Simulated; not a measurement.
**Phonon-limited resistivity of CrRe2 in the C11b ordering**

How good a conductor is CrRe2 in the C11b ordering when only phonons scatter, and how much computing does the answer need?

Program: an electronic-structure code. Level of theory: DFT PBEsol, scalar-relativistic, plane waves, PAW. Results are calculated unless marked as measured.

The structure was built from a prototype and need not be the compound's stable phase.

## Step 1: Set-up

Symmetry: I4/mmm, No. 139, tetragonal system. The conventional cell has a = 3.021 Å, b = 3.021 Å, c = 9.063 Å, α = 90.00°, β = 90.00°, γ = 90.00°. Nearest to Cr lie 8 Re at 2.62 Å. Nearest to Re lie 4 Re at 2.62 Å and 4 Cr at 2.62 Å. Farther neighbours are not listed.

## Step 2: Rough relaxation

Large forces or a large pressure at the start call for a first relaxation with loose thresholds.

input.yaml reads:

```yaml
crystal:
  lattice:
    - [3.02083, 0.0, 0.0]
    - [0.0, 3.02083, 0.0]
    - [1.51042, 1.51042, 4.53125]
  atoms:
    - { symbol: Cr, position: [0.0, 0.0, 0.0] }
    - { symbol: Re, position: [0.66666667, 0.66666667, 0.66666667] }
    - { symbol: Re, position: [0.33333333, 0.33333333, 0.33333333] }
kpoints:
  mp_grid: { grid: [8, 8, 8] }
hamiltonian:
  xc: pbesol
scf:
  occupations: { method: gaussian, width: 0.1 }
output:
  forces: true
  stress: true
  eigenvalues: true
relax:
  adjacent_minimum: "off"
  f_tol: 0.05
  max_steps: 80
  cell: { stress_tol: 0.5 }
```

The run is started by

```sh
$ dft run input.yaml --threads 4 --pin off --max-ram 8192MiB --backend cpu --events-out ev --progress --plain --runs-dir out
```

Numbers of over 12 decimals in the logs are rounded to 6 here.

What it wrote:

```text
The last accepted step is kept in <dir> (removed where the run ends without a failure and the disk answers)
Engine: dft, aarch64-unknown-linux-gnu
Pseudopotentials: kind: paw
Pseudopotential: Cr, paw, valence charge 14, recommended cutoff 420 eV (normal), Cr.paw
Pseudopotential: Re, paw, valence charge 15, recommended cutoff 420 eV (normal), Re.paw
Functional definition: PBEsol
  exchange = pbesol_x
  correlation = pbesol_c
Crystal: 3 atoms, lattice volume = 41.350 Å³
Basis set: ecut = 420 eV, 779 PW (Γ), exchange–correlation on 48×48×72 points (8 copies of the dense FFT grid, shifted against one another)
Bands: 27, of which v1, the nominal top of the filled ones, is band 22 counted from 1 (21 counted from 0)
Symmetry: 16 space group operations
Space group: I4/mmm (ITA 139), of the structure as read, at distance tolerance 3.5e-5 Å
k-points: 59 of 512
Non-local potential: Cr, projectors of the file, l = 0: 3, l = 1: 2, l = 2: 3, l = 3: 1
Non-local potential: Re, projectors of the file, l = 0: 3, l = 1: 2, l = 2: 2, l = 3: 1
PAW form: soft (Blöchl's): semilocal exchange-correlation on the pseudo side does not see the compensation charge
PAW frozen core: Cr, regenerated for the run's functional, and the local potential with it (the file was generated under x = pbe(κ = 0.804, μ = 0.219515), c = pbe(β = 0.066725))
PAW frozen core: Re, regenerated for the run's functional, and the local potential with it (the file was generated under x = pbe(κ = 0.804, μ = 0.219515), c = pbe(β = 0.066725))
PAW one-centre angular grid: Cr, 590 points (default); XC on 64 Gauss nodes
PAW one-centre angular grid: Re, 590 points (default); XC on 64 Gauss nodes
Initial density: superposition of atomic densities (neutral atoms: chi_scale 0, normalization atom), corrected by the library's trained network
Initial wavefunctions: pseudopotential atomic-orbital guess
Functional: x = pbesol(κ = 0.804, μ = 0.123457), c = pbesol(β = 0.046)
SCF iter   1: F=—  HF=-24823.273903 eV  |F-HF|=—  |Δ(HF+E_count)|=         —  Δρ=1.81e-2  dr2=1.50e-1  ethr=1.77e-3  ⟨swp⟩=4.8  Hψ=5808  notcnv=0
preconditioner: auto → Kerker (q_TF=auto, 2.757 Å⁻¹)  [metal: Δε(μ)=0.007 eV  Ē_g=4.806 eV  σ=0.100 eV  W_gap=0.04  n_scr=10 (ndim 8)  ℏωp=25.8 eV  f_vac=0.000  D(μ)=4.44/eV (n_scr^D=62)]
SCF iter   2: F=—  HF=-24823.263847 eV  |F-HF|=—  |Δ(HF+E_count)|=   1.01e-2  Δρ=6.34e-3  dr2=2.06e-2  ethr=3.42e-4  ⟨swp⟩=2.0  Hψ=2269  notcnv=0  defer=7
SCF iter   3: F=—  HF=-24823.262484 eV  |F-HF|=—  |Δ(HF+E_count)|=   1.36e-3  Δρ=1.14e-3  dr2=8.27e-4  ethr=4.69e-5  ⟨swp⟩=1.6  Hψ=1619  notcnv=0  defer=7
SCF iter   4: F=—  HF=-24823.262379 eV  |F-HF|=—  |Δ(HF+E_count)|=   1.06e-4  Δρ=2.32e-4  dr2=3.15e-5  ethr=1.88e-6  ⟨swp⟩=2.1  Hψ=1846  notcnv=0  defer=7
SCF iter   5: F=—  HF=-24823.262386 eV  |F-HF|=—  |Δ(HF+E_count)|=   7.74e-6  Δρ=7.64e-5  dr2=2.15e-6  ethr=7.16e-8  ⟨swp⟩=2.0  Hψ=2159  notcnv=0  defer=7
SCF iter   6: F=—  HF=-24823.262386 eV  |F-HF|=—  |Δ(HF+E_count)|=   4.52e-7  Δρ=2.36e-5  dr2=3.18e-7  ethr=4.88e-9  ⟨swp⟩=2.2  Hψ=2288  notcnv=0  defer=7
SCF iter   7: F=-24823.262386 eV  HF=-24823.262386 eV  |F-HF|=1.48e-8  |Δ(HF+E_count)|=   2.78e-8  Δρ=6.03e-6  dr2=1.88e-8  ethr=2.27e-10  ⟨swp⟩=5.1  Hψ=5406  notcnv=0
SCF 1 converged in 7 iterations: F = -24823.262386 eV  dr2 = 1.88e-8
  greatest PAW one-centre occupation: 1.000 electrons in one spin orbital (limit 2), on the Cr atom at site 0 (counted from 0), in its partial waves of l = 0
relax step   1: F+E_penalty+E_count = -24823.26238588 eV  Δ(F+E_penalty+E_count) = +0.000e0 eV  max|allowed force component| = 1.151e0 eV/Å  Δτ_max = 0.0000 Å  P = -4.603 GPa  Ω = 41.350 Å³  (7 SCF iters, dr2 threshold 1.00e-7 eV, accepted)
Crystal: 3 atoms, lattice volume = 40.066 Å³
Basis set: ecut = 420 eV, 747 PW (Γ), exchange–correlation on 48×48×72 points (8 copies of the dense FFT grid, shifted against one another)
Initial density: handed on by an earlier stage of this run
Initial wavefunctions: those handed on with the density
iter 1 solved again at ethr=1.05e-4 eV; its pass at ethr=3.10e-3 eV (dr2=4.63e-2 eV) is discarded
SCF iter   1: F=—  HF=-24823.353301 eV  |F-HF|=—  |Δ(HF+E_count)|=         —  Δρ=1.24e-2  dr2=4.65e-2  ethr=1.05e-4  ⟨swp⟩=1.0  Hψ=8152  notcnv=0
preconditioner: auto → Kerker (q_TF=auto, 2.771 Å⁻¹)  [metal: Δε(μ)=0.038 eV  Ē_g=4.909 eV  σ=0.100 eV  W_gap=0.21  n_scr=10 (ndim 8)  ℏωp=26.2 eV  f_vac=0.000  D(μ)=3.68/eV (n_scr^D=32)]
SCF iter   2: F=—  HF=-24823.345652 eV  |F-HF|=—  |Δ(HF+E_count)|=   7.65e-3  Δρ=6.41e-3  dr2=1.81e-2  ethr=1.05e-4  ⟨swp⟩=1.0  Hψ=1595  notcnv=0
SCF iter   3: F=—  HF=-24823.341588 eV  |F-HF|=—  |Δ(HF+E_count)|=   4.06e-3  Δρ=1.39e-3  dr2=2.26e-3  ethr=4.10e-5  ⟨swp⟩=2.0  Hψ=2103  notcnv=0
SCF iter   4: F=—  HF=-24823.341065 eV  |F-HF|=—  |Δ(HF+E_count)|=   5.23e-4  Δρ=4.30e-4  dr2=8.80e-5  ethr=5.13e-6  ⟨swp⟩=2.0  Hψ=2188  notcnv=0
SCF iter   5: F=—  HF=-24823.341073 eV  |F-HF|=—  |Δ(HF+E_count)|=   8.72e-6  Δρ=1.10e-4  dr2=4.65e-6  ethr=2.00e-7  ⟨swp⟩=2.0  Hψ=1802  notcnv=0
SCF iter   6: F=-24823.341073 eV  HF=-24823.341073 eV  |F-HF|=1.41e-7  |Δ(HF+E_count)|=   4.33e-7  Δρ=1.79e-5  dr2=1.75e-7  ethr=6.82e-10  ⟨swp⟩=3.2  Hψ=5466  notcnv=0
the search or the solves at the SCF's close seem to have found levels that the self-consistency loop had missed (the run counts 1). By its estimate they hold under 1e-12 electrons; where the run keeps them, the occupations were computed again with them
SCF 2 converged in 6 iterations: F = -24823.341073 eV  dr2 = 1.75e-7
relax step   2: F+E_penalty+E_count = -24823.34107280 eV  Δ(F+E_penalty+E_count) = -7.869e-2 eV  max|allowed force component| = 1.934e-1 eV/Å  Δτ_max = 0.0667 Å  P = +3.983 GPa  Ω = 40.066 Å³  energy of the carried Pulay correction = +1.118e-3 eV  (6 SCF iters, dr2 threshold 3.00e-7 eV, accepted)
Crystal: 3 atoms, lattice volume = 40.849 Å³
Basis set: ecut = 420 eV, 755 PW (Γ), exchange–correlation on 48×48×72 points (8 copies of the dense FFT grid, shifted against one another)
iter 1 solved again at ethr=3.50e-5 eV; its pass at ethr=3.10e-3 eV (dr2=1.54e-2 eV) is discarded
SCF iter   1: F=—  HF=-24823.349233 eV  |F-HF|=—  |Δ(HF+E_count)|=         —  Δρ=5.65e-3  dr2=1.45e-2  ethr=3.50e-5  ⟨swp⟩=1.0  Hψ=8021  notcnv=0
preconditioner: auto → Kerker (q_TF=auto, 2.762 Å⁻¹)  [metal: Δε(μ)=0.004 eV  Ē_g=4.781 eV  σ=0.100 eV  W_gap=0.03  n_scr=12 (ndim 8)  ℏωp=26.0 eV  f_vac=0.000  D(μ)=4.02/eV (n_scr^D=54)]
SCF iter   2: F=—  HF=-24823.348192 eV  |F-HF|=—  |Δ(HF+E_count)|=   1.04e-3  Δρ=2.41e-3  dr2=2.45e-3  ethr=3.29e-5  ⟨swp⟩=1.0  Hψ=1596  notcnv=0
SCF iter   3: F=—  HF=-24823.347938 eV  |F-HF|=—  |Δ(HF+E_count)|=   2.54e-4  Δρ=4.12e-4  dr2=6.20e-5  ethr=5.56e-6  ⟨swp⟩=1.4  Hψ=1624  notcnv=0
SCF iter   4: F=—  HF=-24823.347945 eV  |F-HF|=—  |Δ(HF+E_count)|=   6.84e-6  Δρ=1.34e-4  dr2=6.01e-6  ethr=1.41e-7  ⟨swp⟩=2.0  Hψ=1831  notcnv=0
iter 5 did not close the SCF: its close was put off for the readings that it lacked (scf_convergence_deferred on its scf_iter line)
SCF iter   5: F=-24823.347944 eV  HF=-24823.347944 eV  |F-HF|=7.93e-8  |Δ(HF+E_count)|=   7.73e-7  Δρ=1.99e-5  dr2=1.40e-7  ethr=1.37e-8  ⟨swp⟩=1.7  Hψ=1695  notcnv=0
SCF iter   6: F=-24823.347944 eV  HF=-24823.347944 eV  |F-HF|=1.30e-8  |Δ(HF+E_count)|=   2.02e-8  Δρ=7.01e-6  dr2=1.44e-8  ethr=3.17e-10  ⟨swp⟩=2.4  Hψ=5677  notcnv=0
the search or the solves at the SCF's close seem to have found levels that the self-consistency loop had missed (the run counts 1). By its estimate they hold under 1e-12 electrons; where the run keeps them, the occupations were computed again with them
SCF 3 converged in 6 iterations: F = -24823.347944 eV  dr2 = 1.44e-8
relax step   3: F+E_penalty+E_count = -24823.34794410 eV  Δ(F+E_penalty+E_count) = -6.871e-3 eV  max|allowed force component| = 1.363e-1 eV/Å  Δτ_max = 0.0023 Å  P = -3.020 GPa  Ω = 40.849 Å³  energy of the carried Pulay correction = +4.319e-4 eV  (6 SCF iters, dr2 threshold 3.00e-7 eV, accepted)
[...]
relax step   4: F+E_penalty+E_count = -24823.35219520 eV  Δ(F+E_penalty+E_count) = -4.251e-3 eV  max|allowed force component| = 4.504e-2 eV/Å  Δτ_max = 0.0063 Å  P = +0.025 GPa  Ω = 40.503 Å³  energy of the carried Pulay correction = +7.329e-4 eV  (6 SCF iters, dr2 threshold 3.00e-7 eV, accepted)
Basis set: ecut = 420 eV, 747 PW (Γ), exchange–correlation on 40×40×72 points (8 copies of the dense FFT grid, shifted against one another)
Initial wavefunctions: pseudopotential atomic-orbital guess (no wavefunctions were taken with the density)
iter 1 solved again at ethr=3.07e-8 eV; its pass at ethr=3.10e-3 eV (dr2=1.35e-5 eV) is discarded
SCF iter   1: F=—  HF=-24823.351479 eV  |F-HF|=—  |Δ(HF+E_count)|=         —  Δρ=1.14e-4  dr2=4.09e-7  ethr=3.07e-8  ⟨swp⟩=3.4  Hψ=9916  notcnv=0
preconditioner: auto → Kerker (q_TF=auto, 2.766 Å⁻¹)  [metal: Δε(μ)=0.005 eV  Ē_g=4.840 eV  σ=0.100 eV  W_gap=0.03  n_scr=12 (ndim 8)  ℏωp=26.1 eV  f_vac=0.000  D(μ)=3.92/eV (n_scr^D=50)]
SCF iter   2: F=—  HF=-24823.351513 eV  |F-HF|=—  |Δ(HF+E_count)|=   3.37e-5  Δρ=5.88e-5  dr2=1.07e-7  ethr=9.29e-10  ⟨swp⟩=2.4  Hψ=2480  notcnv=0
iter 3 did not close the SCF: its close was put off for the readings that it lacked (scf_convergence_deferred on its scf_iter line)
SCF iter   3: F=-24823.351513 eV  HF=-24823.351513 eV  |F-HF|=1.20e-10  |Δ(HF+E_count)|=   8.45e-8  Δρ=1.98e-6  dr2=6.52e-10  ethr=2.44e-10  ⟨swp⟩=2.6  Hψ=2584  notcnv=0
iter 4 did not close the SCF: its close was put off for the readings that it lacked (scf_convergence_deferred on its scf_iter line)
SCF iter   4: F=-24823.351513 eV  HF=-24823.351513 eV  |F-HF|=6.55e-11  |Δ(HF+E_count)|=  9.46e-11  Δρ=3.65e-7  dr2=6.46e-11  ethr=1.48e-12  ⟨swp⟩=2.4  Hψ=2161  notcnv=0
iter 5 did not close the SCF: its close was put off for the readings that it lacked (scf_convergence_deferred on its scf_iter line)
SCF iter   5: F=-24823.351513 eV  HF=-24823.351513 eV  |F-HF|=2.18e-11  |Δ(HF+E_count)|=  2.18e-11  Δρ=1.54e-7  dr2=2.03e-11  ethr=1.00e-12  ⟨swp⟩=1.0  Hψ=1593  notcnv=0
iter 6 did not close the SCF: its close was put off for the readings that it lacked (scf_convergence_deferred on its scf_iter line)
SCF iter   6: F=-24823.351513 eV  HF=-24823.351513 eV  |F-HF|=7.28e-12  |Δ(HF+E_count)|=  3.64e-12  Δρ=4.20e-8  dr2=5.14e-13  ethr=1.00e-12  ⟨swp⟩=1.0  Hψ=1593  notcnv=0
SCF iter   7: F=-24823.351513 eV  HF=-24823.351513 eV  |F-HF|=3.64e-12  |Δ(HF+E_count)|=    0.00e0  Δρ=1.09e-8  dr2=5.29e-14  ethr=1.00e-12  ⟨swp⟩=1.0  Hψ=3422  notcnv=0
SCF 5 converged in 7 iterations: F = -24823.351513 eV  dr2 = 5.29e-14
relax step   5: F+E_penalty+E_count = -24823.35151271 eV  Δ(F+E_penalty+E_count) = +6.825e-4 eV  max|allowed force component| = 4.514e-2 eV/Å  Δτ_max = 0.0000 Å  P = +0.018 GPa  Ω = 40.503 Å³  stress off target by 3.94e-2 GPa  SCF on the basis re-selected at this cell (its energy is not comparable with the rows above)  (7 SCF iters)
basis re-selected at this cell: Δ(F+E_penalty+E_count) = +6.825e-4 eV, ΔP = -0.007 GPa vs the last step (what re-selecting the basis moved, of the pressure what is left beyond the Pulay correction that the steps carried, after the strain that the cell walked since its last selection, with what the two solves' SCF thresholds leave and, on support functions, any second-order correction that the steps lacked; it is no measure of the basis error at this ecutwfc). The dense FFT grid was sized anew with the basis: this SCF ran on 20×20×36 points, the steps before it on 24×24×36, so part of this shift can come from that change (see relax.cell in the input reference). [rest of the remark cut]
SCF converged after 7 iterations
Free energy (F): -24823.351513 eV
Harris-Foulkes:  -24823.351513 eV  (|F-HF|=3.64e-12)
Internal energy: -24823.331889 eV  (E = F + TS)
E sigma→0 (E₀):  -24823.341701 eV
Entropy (-TS):   -0.019624 eV (-6.541 meV/atom)
Fermi energy:    23.498428 eV
--- Per-component energies (eV) ---
  E_band       = -272.471207
  E_kinetic    = 1427.917433
  E_local      = -2685.769793  (includes V_loc(G=0)·N_el)
  E_nonlocal   = 181.474569
  E_hartree    = 1060.548135
  E_xc         = -942.635685
  E_vxc        = -787.649254  (∫ρ·V_xc dr)
  E_paw        = -18228.743768  (= ΣΔE_a)
  E_vpaw       = -529.540562  (= ΣTr[D̂ρ^β])
  E_aug_tail   = 0.000129  (compensation charges beyond the density's cutoff)
  E_ewald      = -5636.749432
  E_core_change = 0.626523  (= ΣΔE_core)
  E_smearing   = -0.019624  (= −TS)
  E_closure    = -0.000000  (closes the sum)
  Σ components = -24823.351513   (vs F -24823.351513, Δ=0.00e0)
--- Forces (eV/Å), atoms counted from 1 ---
  atom   1  Cr     0.00000000    -0.00000000     0.00000000
  atom   2  Re     0.00000002     0.00000002     0.04514169
  atom   3  Re    -0.00000002    -0.00000002    -0.04514169
  max |Σ_I F_I| component: 6.94e-18 eV/Å
--- Stress (GPa, compression-positive) ---
        0.039440      -0.000000      -0.000000
       -0.000000       0.039440      -0.000000
       -0.000000      -0.000000      -0.023882
  P = ⅓ Tr σ = 0.0183 GPa (0.183 kbar)
--- Band table (eV; the first three rows and the last of 59) ---
  k-point 0: bands = [... 18 lower, 21.3781, 21.6410, 23.4561, 23.4561, 23.6057, 23.6057, 24.1862, 24.3828, ... 1 higher]
  k-point 1: bands = [... 18 lower, 21.3432, 21.7075, 22.8072, 22.8072, 24.0158, 24.4311, 24.4432, 24.4432, ... 1 higher]
  k-point 2: bands = [... 18 lower, 21.2480, 21.9032, 22.3199, 22.3199, 23.5416, 23.8599, 24.5240, 25.4559, ... 1 higher]
  k-point 58: bands = [... 18 lower, 20.3656, 22.7432, 22.7432, 24.1396, 24.2370, 24.7027, 25.6942, 25.8841, ... 1 higher]
--- Relaxed structure (4 steps of the walk, 4 accepted, 1 SCFs on fresh bases) ---
  F+E_penalty+E_count = -24823.35151271 eV   max|allowed force component| = 4.514e-2 eV/Å   (the final SCF, on the basis selected at the relaxed cell)
  cell:  # Å, volume = 40.5032 Å³
    - [2.980059, -4.53567677265602e-13, -1.6441705233630173e-6]
    - [-4.5356767734454745e-13, 2.980059, -1.6441705233631336e-6]
    - [1.490032, 1.490032, 4.560784]
  atoms:
    - { symbol: Cr, position: [0, 0, 0] }
    - { symbol: Re, position: [0.660249, 0.660249, 0.679503] }
    - { symbol: Re, position: [0.339751, 0.339751, 0.320497] }
```

It took 4.3 s on 4 threads of Arm Neoverse V2, shared host; peak memory 0.39 GiB.

This run has no spin polarisation, although Cr can carry a moment.

Relaxation path:

| step | energy less that of the first step (eV) | largest force component (eV/Å) | pressure (GPa) | volume (Å³) |
| --- | --- | --- | --- | --- |
| 1 | 0.0000 | 1.1513 | -4.60 | 41.35 |
| 2 | -0.0787 | 0.1934 | 3.98 | 40.07 |
| 3 | -0.0856 | 0.1363 | -3.02 | 40.85 |
| 4 | -0.0898 | 0.0450 | 0.03 | 40.50 |
| 5* | -0.0891 | 0.0451 | 0.02 | 40.50 |

Relaxation steps marked * repeat the geometry before them on a plane-wave basis chosen anew for their cell, so energy and pressure can jump there.

Forces are held to the 16 operations that the run works with; a distortion that breaks them can't arise in this run.

| conventional cell, symmetrised | before | after | change |
| --- | --- | --- | --- |
| a (Å) | 3.021 | 2.980 | -1.3 % |
| b (Å) | 3.021 | 2.980 | -1.3 % |
| c (Å) | 9.063 | 9.122 | +0.7 % |
| volume (Å³/atom) | 13.78 | 13.50 | -2.0 % |

The atoms that moved most (Å, as changes of fractional coordinates times the final cell):

| atom | dx | dy | dz | length |
| --- | --- | --- | --- | --- |
| Re2 | 0.000 | 0.000 | 0.059 | 0.059 |
| Re3 | 0.000 | 0.000 | -0.059 | 0.059 |

The relaxed structure:

```xyz
3
Lattice="2.9801 0.0000 0.0000 0.0000 2.9801 0.0000 1.4900 1.4900 4.5608" Properties=species:S:1:pos:R:3 pbc="T T T"
Cr    0.0000    0.0000    0.0000
Re    2.9801    2.9801    3.0991
Re    1.4900    1.4900    1.4617
```

Numbers from this step:

```
pressure          : 0.01833 GPa
volume per atom   : 13.50 Å³
metallic on mesh  : yes
gap on the k-mesh : 0 eV
```

The largest force is now 0.045 eV/Å and the largest stress component 0.039 GPa.

[end of part 1 of 5]

[Logs are printed without paths, hosts, clocks, repeated set-up lines and the standing remarks that a program may print on its own settings, such as how far it seeks lower states.]

[Hosts, paths, dates, database ids (printed as entryN), source tags and the programs' standing remarks are cut or masked in the printed files.]
